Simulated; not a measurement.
# 1T-BiTeBr 3 layers, AA: gap against applied field, fitted and tested on a withheld row

System: 1T-BiTeBr 3 layers, AA, 3 Br, 3 Bi and 3 Te in the cell. Cell as run: a = 4.280, b = 4.280, c = 34.685 Å, angles 90.0, 90.0, 120.0°, 9 atoms. From the study “3-layer 1T-BiTeBr (AA) in a perpendicular field”.

Method: plane-wave DFT, PBE-D3(BJ), built-in PAW; response to a field along the normal, atoms held. The program's warnings: xc potential rough in thin density. Semilocal functionals give gaps that are too small, and excitons are not included. The field series itself is without spin-orbit coupling.

The smaller of the gaps on the path and on the k-mesh, counted as 0 under 0.03 eV.

The table, with one value held back:

```
applied field (V/Å)  gap (eV)
              -0.25    0.0626
              -0.03    0.2595
                  0    0.3011
               0.03    0.3446
               0.15         ?
               0.25    0.6860
```

Q: What gap should the row at applied field = 0.15 V/Å hold? Fit a suitable law to the other rows.

**Law.** A field shifts band edges to first order where they sit on different layers and to second order through mixing, so the gap is fitted as a parabola in the field. In symbols, E_g = c0 + c1 F + c2 F², with gap in eV.

**Fit.** Least squares on 5 rows gives c0 = 0.30103, c1 = 1.24924 and c2 = 1.17231.

```
applied field (V/Å)  computed      fit  computed − fit
              -0.25    0.0626  0.06199         0.00061
              -0.03    0.2595  0.26461        -0.00511
                  0    0.3011  0.30103         0.00007
               0.03    0.3446  0.33956         0.00504
               0.25    0.6860  0.68661        -0.00061
```

The linear term is 1.25 eV per V/Å and the quadratic one 1.17 eV per (V/Å)².

**Prediction.** At applied field = 0.15 V/Å the law predicts 0.51479 eV. The computed value is 0.5279 eV, 0.01311 above the prediction (2.5 % of it). The row lies between fitted rows, so this is an interpolation. The miss is 4.1 times the rms residual of the fit, 0.00323.

So the prediction fails: the law follows the fitted rows but not this one.

Measured cost of this study's runs, whether or not they are used above (PBE-D3(BJ), BiTeBr, 9 atoms, k-mesh 12×12×1, cutoff 420 eV), all on 4 threads of Intel Xeon Platinum 8375C at 2.90GHz (Ice Lake), shared host:

| run | runs | wall time |
| --- | --- | --- |
| SCF, bands and DOS | 2 | 56 to 61 s each |
| SCF and bands | 4 | 36 to 49 s each |

[Logs are printed without paths, hosts, clocks, repeated set-up lines and the standing remarks that a program may print on its own settings, such as how far it seeks lower states.]

[Hosts, paths, dates, database ids (printed as entryN), source tags and the programs' standing remarks are cut or masked in the printed files.]

[Maps of the electrostatic potential energy from the program leave out the sawtooth potential of an applied field or a dipole correction, so their vacuum need not be flat; planar profiles and work functions include it.]
